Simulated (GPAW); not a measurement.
# Calculated records

## bismuthene monolayer: simulated STM images

The cell holds 2 atoms: 2 Bi. Its edges and angles: a = 4.333 Å, b = 4.333 Å, c = 17.730 Å, α = 90.0°, β = 90.0°, γ = 120.0°. Vacuum lies along c.

| Quantity | Value |
| --- | --- |
| method | GPAW, PAW setups; slab in vacuum (and 1 further level or step) |
| program | GPAW 26.7.0 |
| settings of one run | mode pw, cutoff 400 eV, PBE, k mesh (9, 9), fermi-dirac smearing, smearing width 0.05 eV, nbands 160, dipole on, probe 5.8 Å, height 3.5 Å, vac 8 Å, STM (-2, -1, 1.5) V |
| cost | 3 runs, 2.1 min in all on 1 thread of INTEL XEON PLATINUM 8581C at 2.10GHz (Emerald Rapids), shared host (the runs of this entry) |
| notes | The slab is only 1.7 Å thick between its outer nuclei, so the values belong to this film more than to the surface of the bulk metal. The layer’s cell and atoms come from the relaxation; spin-orbit coupling and temperature are left out. |
| work function, both faces | 3.88 eV |
| dipole along the normal | -2.9e-4 e Å |
| corrugation at -2 V | 0.619 Å |
| corrugation at -1 V | 0.415 Å |
| corrugation at 1.5 V | 0.176 Å |

The corrugation at constant current is largest at -2 V, where the tip height varies by 0.62 Å over the cell. Negative sample bias images filled states, positive bias empty ones. The images are of Tersoff-Hamann type: an s-wave tip, no tip-sample forces, heights closer than in a microscope.

[Hosts, paths, dates, database ids (printed as entryN), source tags and the programs' standing remarks are cut or masked in the printed files.]
